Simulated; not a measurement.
# Dielectric response of Li2S (111) films, part 2 of 5

Aim: the electronic and static ε of antifluorite Li2S (111) from films of several thicknesses in a field.

Plane-wave DFT, PBE, built-in PAW (the session's first sound run).

So far. Step 2 (Relaxation, 6 atoms, units 2): The gap is 3.58 eV, with the valence edge 4.78 eV and the conduction edge 1.20 eV under the upper vacuum level.

**3. Atoms held, 6 atoms, units 2, field 0.05 V/Å**

A sawtooth potential applies the field, turning back in the middle of the vacuum. With the dipole correction the typed value is the field outside the slab. The induced dipole is small, so the SCF threshold is tight.

Contents of input.yaml:

```yaml
crystal:
  lattice:
    - [4.0446507879, -2.9e-09, 0.0]
    - [-2.0223253915, 3.5027703332, 0.0]
    - [0.0, 0.0, 22.9536653096]
  atoms:
    - { symbol: Li, position: [0.6666666667, 0.3333333333, 0.3996496739] }
    - { symbol: S, position: [0.3333333333, 0.6666666667, 0.4271960335] }
    - { symbol: Li, position: [0.0, 0.0, 0.4652999234] }
    - { symbol: Li, position: [0.3333333333, 0.6666666667, 0.5346999236] }
    - { symbol: S, position: [0.0, 0.0, 0.5728041541] }
    - { symbol: Li, position: [0.6666666667, 0.3333333333, 0.6003502915] }
kpoints:
  mp_grid: { grid: [6, 6, 1] }
hamiltonian:
  xc: pbe
scf:
  occupations: { method: fixed }
  convergence: { dr2_threshold: 1.0e-10 }
efield:
  axis: 3
  dipole_correction: true
  ramp_position: 0.97
  ramp_width: 0.06
  amplitude: 0.05
output:
  write_potential: true
  write_density: true
  volumetric_format: npy
```

Run with:

```bash
$ dft run input.yaml --threads 4 --pin off --max-ram 6144MiB --backend cpu --events-out ev --progress --plain --runs-dir out
```

Numbers of over 12 decimals in the logs are rounded to 6 here.

What it wrote:

```text
[...]
Crystal: 6 atoms, lattice volume = 325.196 Å³
Basis set: ecut = 420 eV, 6353 PW (Γ)
Bands: 18, of which v1, the nominal top of the filled ones, is band 12 counted from 1 (11 counted from 0)
Symmetry: 6 space group operations
k-points: 7 of 36 (time reversal used)
[...]
SCF iter   1: F=—  HF=-2632.163682 eV  |F-HF|=—  |Δ(HF+E_count)|=         —  Δρ=2.04e-2  dr2=4.93e0  ethr=3.10e-3  p=0.029 e·Å  D=1.59e-2 V/Å  ΔV_dip=-0.36 eV  dr2_dipole=1.62e-4  V_vac-E_F(+/−)=10.64/9.96 eV  ⟨swp⟩=5.4  Hψ=665  notcnv=0  defer=25
[...]
SCF iter  12: F=-2630.424113 eV  HF=-2630.424113 eV  |F-HF|=5.00e-12  |Δ(HF+E_count)|=  7.73e-11  Δρ=5.64e-8  dr2=2.09e-11  ethr=1.00e-12  p=0.022 e·Å  D=1.20e-2 V/Å  ΔV_dip=-0.27 eV  dr2_dipole=1.65e-13  V_vac-E_F(+/−)=5.15/4.38 eV  ⟨swp⟩=13.3  Hψ=736  notcnv=0
SCF 1 converged in 12 iterations: F = -2630.424113 eV  dr2 = 2.09e-11
[...]
WARN: The output density's exchange-correlation potential varies sharply where the density is thin. Do not read a vacuum level from v_tot or v_xc, or from such a field of the output density. On a cell that repeats whose density bears no net charge and no dipole along the vacuum's axis use v_es (v_loc + v_h of the components); under efield.dipole_correction with no amplitude use v_es + v_field, which holds any externa [...]
SCF converged after 12 iterations
[...]
Free energy (F): -2630.424113 eV
[...]
Internal energy: -2630.424113 eV  (E = F + TS)
E sigma→0 (E₀):  -2630.424113 eV
Fermi energy:    -2.772582 eV
Dipole field:    D = 0.011973 V/Å  (p = 0.021517 e·Å, saw-weighted, corrected)
Work function:   not extracted (applied field tilts the vacuum); planar V_es + V_field profile in the machine report
[...]
--- Band table (eV; the first three rows and the last of 7) ---
  k-point 0: bands = [... 8 lower, -3.0139, -3.0139, -2.7726, -2.7726, 0.7884, 1.2737, 1.9755, 2.5769, ... 2 higher]
  k-point 1: bands = [... 8 lower, -3.3900, -3.2762, -3.1626, -2.9432, 1.1834, 1.5009, 2.3303, 2.8020, ... 2 higher]
  k-point 2: bands = [... 8 lower, -4.0106, -3.6888, -3.2664, -3.1254, 1.6015, 2.1353, 2.4465, 3.2679, ... 2 higher]
  k-point 6: bands = [... 8 lower, -4.6052, -4.1096, -3.4241, -3.3879, 2.1839, 3.5170, 3.5717, 3.6157, ... 2 higher]
```

It took 1.6 s on 4 threads of Arm Neoverse V2, shared host; peak memory 0.47 GiB; 5.5 s of CPU time.

Numbers from this step:

```
gap on the k-mesh       : 3.561 eV
dipole along the normal : 0.02152 e·Å
```

The dipole is 0.0215 e·Å, and the gap on the mesh 3.561 eV.

**4. Atoms held, 6 atoms, units 2, field -0.05 V/Å**

Edit input.yaml of step 3 so:

```diff
@@ -24,3 +24,3 @@
   ramp_width: 0.06
-  amplitude: 0.05
+  amplitude: -0.05
 output:
```

What it wrote:

```text
[...]
Crystal: 6 atoms, lattice volume = 325.196 Å³
Basis set: ecut = 420 eV, 6353 PW (Γ)
Bands: 18, of which v1, the nominal top of the filled ones, is band 12 counted from 1 (11 counted from 0)
Symmetry: 6 space group operations
k-points: 7 of 36 (time reversal used)
[...]
k-point 0: bands = [... 8 lower, -3.0139, -3.0139, -2.7726, -2.7726, 0.7885, 1.2737, 1.9756, 2.5769, ... 2 higher]
  k-point 1: bands = [... 8 lower, -3.3900, -3.2762, -3.1626, -2.9432, 1.1834, 1.5009, 2.3303, 2.8020, ... 2 higher]
  k-point 2: bands = [... 8 lower, -4.0106, -3.6888, -3.2664, -3.1254, 1.6015, 2.1353, 2.4465, 3.2679, ... 2 higher]
  k-point 6: bands = [... 8 lower, -4.6052, -4.1096, -3.4241, -3.3879, 2.1839, 3.5170, 3.5717, 3.6157, ... 2 higher]
[key lines of the parts left out:]
SCF converged after 12 iterations
Free energy (F): -2630.424114 eV
Fermi energy:    -2.772586 eV
Dipole field:    D = -0.011976 V/Å  (p = -0.021523 e·Å, saw-weighted, corrected)
```

The job ended after 1.5 s (4 threads; peak memory 0.47 GiB; 5.5 s of CPU time).

The dipole is -0.0215 e·Å, and the gap on the mesh 3.561 eV.

**5. Response with the atoms held, 6 atoms, units 2**

This step: plane-wave DFT, PBE, built-in PAW; response to a field along the normal, atoms held.

The two fields give this film's response with the atoms held: the electronic part.

Numbers from this step:

| Property | Result |
| --- | --- |
| equivalent conductor thickness p/(ε₀AE) | 5.497 Å |
| distance between the outer atoms | 4.607 Å |
| thickness | 6.605 Å |

Local field over the applied field, running mean. From the potentials at -0.05 and 0.05 V/Å; running mean over 3.302 Å, taken twice. Local field over applied field against z:

z (Å), local field over applied field and a bar from the least value:
```
     4.30      0.996 ##############################
     4.73      0.990 ##############################
     5.02      0.984 ##############################
     5.45      0.968 #############################
     5.88      0.940 ############################
     6.31      0.898 ##########################
     6.60      0.861 #########################
     7.03      0.794 ######################
     7.46      0.713 ###################
     7.75      0.654 #################
     8.18      0.564 #############
     8.61      0.477 ##########
     8.89      0.424 ########
     9.32      0.356 #####
     9.76      0.304 ###
    10.19      0.267 #
    10.47      0.250 #
    10.90      0.237 
    11.33      0.232 
    11.62      0.232 
    12.05      0.237 
    12.48      0.250 #
    12.77      0.267 #
    13.20      0.304 ###
    13.63      0.356 #####
    14.06      0.424 ########
    14.35      0.477 ##########
    14.78      0.564 #############
    15.21      0.654 #################
    15.49      0.713 ###################
    15.92      0.794 ######################
    16.35      0.861 #########################
    16.64      0.898 ##########################
    17.07      0.940 ############################
    17.50      0.968 #############################
    17.93      0.984 ##############################
    18.22      0.990 ##############################
    18.65      0.996 ##############################
```

Electrons, planar mean, per unit field. Induced electron density against z:

```csv
z (Å),induced electron density (e/Å³ per V/Å)
4.5,4.4e-6
5.0,1.2e-5
5.5,3.5e-5
6.0,9.2e-5
6.5,2.3e-4
7.0,5.5e-4
7.5,0.00121
8.0,0.00232
8.5,0.00332
9.0,0.00238
9.5,9.1e-5
10.0,4.2e-5
10.5,-0.00176
11.0,-0.00255
11.5,1.4e-4
12.0,0.00269
12.5,0.00154
13.0,-7.8e-5
13.5,-1.8e-4
14.0,-0.00259
14.5,-0.00328
15.0,-0.00220
15.5,-0.00112
16.0,-5.1e-4
16.5,-2.1e-4
17.0,-8.5e-5
17.5,-3.1e-5
18.0,-1.1e-5
18.5,-3.9e-6
```

By hand: between -0.05 and 0.05 V/Å the dipole changes by 0.04304 e·Å, a slope of 0.4304 e·Å²/V. A perfect conductor of thickness t has p = ε₀AEt, so t = 180.95 × 0.4304 / 14.167 = 5.50 Å (e/ε₀ = 180.95 V·Å, A in Å²).

The induced dipole is that of a conductor 5.50 Å thick.

**6. Relaxing in the field, 6 atoms, field 0.05 V/Å**

This step: plane-wave DFT, PBE, built-in PAW.

Now the atoms may follow the field. A weak field makes forces of meV/Å to tens of meV/Å, so the force tolerance is set well below the usual one.

Edit input.yaml of step 4 so:

```diff
@@ -24,3 +24,6 @@
   ramp_width: 0.06
-  amplitude: -0.05
+  amplitude: 0.05
+relax:
+  f_tol: 0.0006
+  max_steps: 70
 output:
```

What it wrote:

```text
[...]
Crystal: 6 atoms, lattice volume = 325.196 Å³
Basis set: ecut = 420 eV, 6353 PW (Γ), exchange–correlation on 60×60×320 points (8 copies of the dense FFT grid, shifted against one another)
Bands: 18, of which v1, the nominal top of the filled ones, is band 12 counted from 1 (11 counted from 0)
Symmetry: 6 space group operations
k-points: 7 of 36 (time reversal used)
[...]
SCF iter   1: F=—  HF=-2632.163536 eV  |F-HF|=—  |Δ(HF+E_count)|=         —  Δρ=2.04e-2  dr2=4.93e0  ethr=3.10e-3  p=0.029 e·Å  D=1.59e-2 V/Å  ΔV_dip=-0.36 eV  dr2_dipole=1.62e-4  V_vac-E_F(+/−)=10.64/9.96 eV  ⟨swp⟩=5.4  Hψ=665  notcnv=0  defer=25
[...]
SCF iter  12: F=-2630.424111 eV  HF=-2630.424111 eV  |F-HF|=5.91e-12  |Δ(HF+E_count)|=  3.64e-12  Δρ=5.49e-8  dr2=1.73e-11  ethr=1.00e-12  p=0.022 e·Å  D=1.20e-2 V/Å  ΔV_dip=-0.27 eV  dr2_dipole=1.08e-13  V_vac-E_F(+/−)=5.15/4.38 eV  ⟨swp⟩=6.9  Hψ=526  notcnv=0
SCF 1 converged in 12 iterations: F = -2630.424111 eV  dr2 = 1.73e-11
[...]
relax step   1: F+E_penalty+E_count = -2630.42411109 eV  Δ(F+E_penalty+E_count) = +0.000e0 eV  max|allowed force component| = 2.355e-2 eV/Å  Δτ_max = 0.0000 Å  (12 SCF iters, accepted)
[...]
SCF iter   8: F=-2630.424235 eV  HF=-2630.424235 eV  |F-HF|=1.82e-11  |Δ(HF+E_count)|=  5.09e-11  Δρ=1.89e-8  dr2=1.26e-12  ethr=1.00e-12  p=0.026 e·Å  D=1.47e-2 V/Å  ΔV_dip=-0.34 eV  dr2_dipole=4.38e-16  V_vac-E_F(+/−)=5.12/4.41 eV  ⟨swp⟩=6.0  Hψ=503  notcnv=0
SCF 2 converged in 8 iterations: F = -2630.424235 eV  dr2 = 1.26e-12
relax step   2: F+E_penalty+E_count = -2630.42423500 eV  Δ(F+E_penalty+E_count) = -1.239e-4 eV  max|allowed force component| = 1.596e-3 eV/Å  Δτ_max = 0.0039 Å  (8 SCF iters, accepted)
SCF iter   1: F=—  HF=-2630.424221 eV  |F-HF|=—  |Δ(HF+E_count)|=         —  Δρ=5.03e-6  dr2=4.56e-7  ethr=4.98e-8  p=0.026 e·Å  D=1.47e-2 V/Å  ΔV_dip=-0.34 eV  dr2_dipole=8.89e-8  V_vac-E_F(+/−)=5.12/4.41 eV  ⟨swp⟩=2.4  Hψ=280  notcnv=0  defer=23
[...]
SCF iter   5: F=-2630.424236 eV  HF=-2630.424236 eV  |F-HF|=2.82e-11  |Δ(HF+E_count)|=  3.41e-10  Δρ=1.16e-7  dr2=4.10e-11  ethr=1.00e-12  p=0.026 e·Å  D=1.47e-2 V/Å  ΔV_dip=-0.34 eV  dr2_dipole=4.58e-16  V_vac-E_F(+/−)=5.12/4.41 eV  ⟨swp⟩=7.0  Hψ=557  notcnv=0
SCF 3 converged in 5 iterations: F = -2630.424236 eV  dr2 = 4.10e-11
relax step   3: F+E_penalty+E_count = -2630.42423568 eV  Δ(F+E_penalty+E_count) = -6.798e-7 eV  max|allowed force component| = 9.759e-5 eV/Å  Δτ_max = 0.0004 Å  (5 SCF iters, accepted)
NSCF: frozen V_eff on 7 k-points
the band table was solved once a step of the walk had ended and its energy, with any forces and stress, was formed, with the checks that follow a solve (1156 applications of the Hamiltonian). They found nothing against the state; the energy, forces and stress were not computed again (output.eigenvalues in the input reference)
SCF converged after 5 iterations
[...]
Free energy (F): -2630.424236 eV
[...]
Internal energy: -2630.424236 eV  (E = F + TS)
E sigma→0 (E₀):  -2630.424236 eV
Fermi energy:    -2.773720 eV
Dipole field:    D = 0.014745 V/Å  (p = 0.026499 e·Å, saw-weighted, corrected)
Work function:   not extracted (applied field tilts the vacuum); planar V_es + V_field profile in the machine report
[...]
--- Forces (eV/Å), atoms counted from 1 ---
  atom   1  Li    -0.00000000     0.00000000     0.00002929
  atom   2  S     -0.00000000     0.00000000     0.00004304
  atom   3  Li     0.00000000    -0.00000000    -0.00009785
  atom   4  Li    -0.00000000     0.00000000    -0.00008448
  atom   5  S      0.00000000    -0.00000000     0.00005923
  atom   6  Li     0.00000000    -0.00000000     0.00004921
  max |Σ_I F_I| component: 1.57e-6 eV/Å
--- Band table (eV; the first three rows and the last of 7) ---
  k-point 0: bands = [... 8 lower, -3.0127, -3.0127, -2.7737, -2.7737, 0.7966, 1.2647, 2.0262, 2.5931, ... 2 higher]
  k-point 1: bands = [... 8 lower, -3.3908, -3.2753, -3.1629, -2.9440, 1.1977, 1.4848, 2.3854, 2.8108, ... 2 higher]
  k-point 2: bands = [... 8 lower, -4.0105, -3.6881, -3.2670, -3.1259, 1.6043, 2.1389, 2.4394, 3.2972, ... 2 higher]
  k-point 6: bands = [... 8 lower, -4.6125, -4.1100, -3.4118, -3.4003, 2.1841, 3.5394, 3.5505, 3.6172, ... 2 higher]
--- Relaxed structure (3 steps of the walk, 3 accepted, 0 SCFs on fresh bases) ---
  F+E_penalty+E_count = -2630.42423568 eV   max|allowed force component| = 9.759e-5 eV/Å
  atoms:
    - { symbol: Li, position: [0.666667, 0.333333, 0.399803] }
    - { symbol: S, position: [0.333333, 0.666667, 0.427041] }
    - { symbol: Li, position: [0, 0, 0.465299] }
    - { symbol: Li, position: [0.333333, 0.666667, 0.534697] }
    - { symbol: S, position: [0, 0, 0.572654] }
    - { symbol: Li, position: [0.666667, 0.333333, 0.600506] }
```

Elapsed: 3 s, on 4 threads; peak memory 0.49 GiB.

Hardly anything moved in the relaxation; the energy changed by under 0.2 meV an atom.

Numbers from this step:

```
gap on the k-mesh       : 3.570 eV
dipole along the normal : 0.02650 e·Å
```

The relaxation took 3 steps and lowered the energy by 1.2e-4 eV; the largest force on the free atoms ends at 9.8e-5 eV/Å.

The dipole is 0.0265 e·Å, and the gap on the mesh 3.570 eV.

**7. Field on, atoms free, 6 atoms, field -0.05 V/Å**

The opposite sign, again from the field-free geometry; the difference of the two cancels what relaxes without a field.

Edit input.yaml of step 6 so:

```diff
@@ -24,3 +24,3 @@
   ramp_width: 0.06
-  amplitude: 0.05
+  amplitude: -0.05
 relax:
```

What it wrote:

```text
[...]
Crystal: 6 atoms, lattice volume = 325.196 Å³
Basis set: ecut = 420 eV, 6353 PW (Γ), exchange–correlation on 60×60×320 points (8 copies of the dense FFT grid, shifted against one another)
Bands: 18, of which v1, the nominal top of the filled ones, is band 12 counted from 1 (11 counted from 0)
Symmetry: 6 space group operations
k-points: 7 of 36 (time reversal used)
[...]
F+E_penalty+E_count = -2630.42423568 eV   max|allowed force component| = 9.723e-5 eV/Å
  atoms:
    - { symbol: Li, position: [0.666667, 0.333333, 0.399494] }
    - { symbol: S, position: [0.333333, 0.666667, 0.427346] }
    - { symbol: Li, position: [0, 0, 0.465303] }
    - { symbol: Li, position: [0.333333, 0.666667, 0.534701] }
    - { symbol: S, position: [0, 0, 0.572959] }
    - { symbol: Li, position: [0.666667, 0.333333, 0.600197] }
[key lines of the parts left out:]
SCF converged after 5 iterations
Free energy (F): -2630.424236 eV
Fermi energy:    -2.773720 eV
Dipole field:    D = -0.014745 V/Å  (p = -0.026499 e·Å, saw-weighted, corrected)
```

It took 3 s on 4 threads; peak memory 0.49 GiB.

No atom moved by 0.005 Å in the relaxation.

The relaxation took 3 steps and lowered the energy by 1.2e-4 eV; the largest force on the free atoms ends at 9.7e-5 eV/Å.

The dipole is -0.0265 e·Å, and the gap on the mesh 3.570 eV.

**8. Response with the atoms relaxed, 6 atoms, units 2**

This step: plane-wave DFT, PBE, built-in PAW; response to a field along the normal, atoms relaxed.

The two relaxed runs give the static response.

This step gave:

```yaml
equivalent_conductor_thickness_p_eps_0ae: 6.769 Å
```

Local field over the applied field, running mean. From the potentials at -0.05 and 0.05 V/Å; running mean over 3.302 Å, taken twice. The local field over applied field by z:

```csv
z (Å),local field over applied field
4.30,0.996
4.73,0.991
5.02,0.985
5.45,0.969
5.88,0.919
6.31,0.833
6.60,0.775
7.03,0.698
7.46,0.616
7.75,0.546
8.18,0.432
8.61,0.318
8.89,0.249
9.32,0.198
9.76,0.187
10.19,0.172
10.47,0.150
10.90,0.120
11.33,0.107
11.62,0.107
12.05,0.120
12.48,0.150
12.77,0.172
13.20,0.187
13.63,0.198
14.06,0.249
14.35,0.318
14.78,0.432
15.21,0.546
15.49,0.616
15.92,0.698
16.35,0.775
16.64,0.833
17.07,0.919
17.50,0.969
17.93,0.985
18.22,0.991
18.65,0.996
```

The induced dipole is that of a conductor 6.77 Å thick.

**9. Relaxing the slab, 9 atoms, units 3**

This step: plane-wave DFT, PBE, built-in PAW.

System of this step: Li2S (111), 3 units. The cell holds 9 atoms: 6 Li and 3 S. Cell: a = 4.045 Å, b = 4.045 Å, c = 26.256 Å, α = 90.0°, β = 90.0°, γ = 120.0°. It derives from Li2S (antifluorite Li2S). Vacuum lies along c.

The next thickness, treated alike, so that differences show the interior and the faces cancel.

Contents of input.yaml:

```yaml
crystal:
  lattice:
    - [4.04465079, 0.0, 0.0]
    - [-2.02232539, 3.50277033, 0.0]
    - [0.0, 0.0, 26.2561088494]
  atoms:
    - { symbol: Li, position: [0.66666667, 0.33333333, 0.3427773724] }
    - { symbol: S, position: [0.33333333, 0.66666667, 0.3742218979] }
    - { symbol: Li, position: [0.0, 0.0, 0.4056664234] }
    - { symbol: Li, position: [0.33333333, 0.66666667, 0.4685554745] }
    - { symbol: S, position: [0.0, 0.0, 0.5] }
    - { symbol: Li, position: [0.66666667, 0.33333333, 0.5314445255] }
    - { symbol: Li, position: [0.0, 0.0, 0.5943335766] }
    - { symbol: S, position: [0.66666667, 0.33333333, 0.6257781021] }
    - { symbol: Li, position: [0.33333333, 0.66666667, 0.6572226276] }
kpoints:
  mp_grid: { grid: [6, 6, 1] }
hamiltonian:
  xc: pbe
scf:
  occupations: { method: fixed }
  convergence: { dr2_threshold: 1.0e-09 }
efield:
  axis: 3
  dipole_correction: true
  ramp_position: 0.97
  ramp_width: 0.06
relax:
  f_tol: 0.003
  max_steps: 100
output:
  eigenvalues: true
  write_potential: true
  write_density: true
  volumetric_format: npy
  elf: true
```

What it wrote:

```text
[...]
Crystal: 9 atoms, lattice volume = 371.983 Å³
Basis set: ecut = 420 eV, 7299 PW (Γ), exchange–correlation on 60×60×360 points (8 copies of the dense FFT grid, shifted against one another)
Bands: 27, of which v1, the nominal top of the filled ones, is band 18 counted from 1 (17 counted from 0)
Symmetry: 6 space group operations
[...]
- { symbol: Li, position: [2.163189063881465e-19, 0, 0.406567] }
    - { symbol: Li, position: [0.333333, 0.666667, 0.468329] }
    - { symbol: S, position: [0, 0, 0.500000] }
    - { symbol: Li, position: [0.666667, 0.333333, 0.531671] }
    - { symbol: Li, position: [-2.1631866291404793e-19, 0, 0.593433] }
    - { symbol: S, position: [0.666667, 0.333333, 0.626254] }
    - { symbol: Li, position: [0.333333, 0.666667, 0.650429] }
[key lines of the parts left out:]
SCF converged after 8 iterations
Free energy (F): -3945.928503 eV
Fermi energy:    -2.104638 eV
Dipole field:    D = -0.000000 V/Å  (p = -0.000000 e·Å, saw-weighted, corrected)
Work function:   Φ+ = 4.7254 eV   Φ− = 4.7254 eV
```

Run time: 11 s. Hardware: 4 threads; peak memory 0.61 GiB.

Relaxation path:

```csv
step,energy less that of the first step (eV),largest force component (eV/Å)
1,0.0000,0.3910
2,-0.0694,0.0532
3,-0.0715,0.0179
4,-0.0716,0.0099
5,-0.0717,0.0005
```

Forces are held to the 6 operations that the run works with; a distortion that breaks them can't arise in this run.

The atoms that moved most (Å):

```csv
atom,dx,dy,dz,length
Li1,0.000,0.000,0.178,0.178
Li9,0.000,0.000,-0.178,0.178
Li3,0.000,0.000,0.024,0.024
Li7,0.000,0.000,-0.024,0.024
S2,0.000,0.000,-0.012,0.012
S8,0.000,0.000,0.012,0.012
Li6,0.000,0.000,0.006,0.006
Li4,0.000,0.000,-0.006,0.006
```

The relaxation took 5 steps and lowered the energy by 0.072 eV; the largest force on the free atoms ends at 4.8e-4 eV/Å.

The gap is 3.62 eV, with the valence edge 4.73 eV and the conduction edge 1.11 eV under the upper vacuum level.

(Continued in part 3 of 5.)

[Logs are printed without paths, hosts, clocks, repeated set-up lines and the standing remarks that a program may print on its own settings, such as how far it seeks lower states.]

[Hosts, paths, dates, database ids (printed as entryN), source tags and the programs' standing remarks are cut or masked in the printed files.]

[Maps of the electrostatic potential energy from the program leave out the sawtooth potential of an applied field or a dipole correction, so their vacuum need not be flat; planar profiles and work functions include it.]
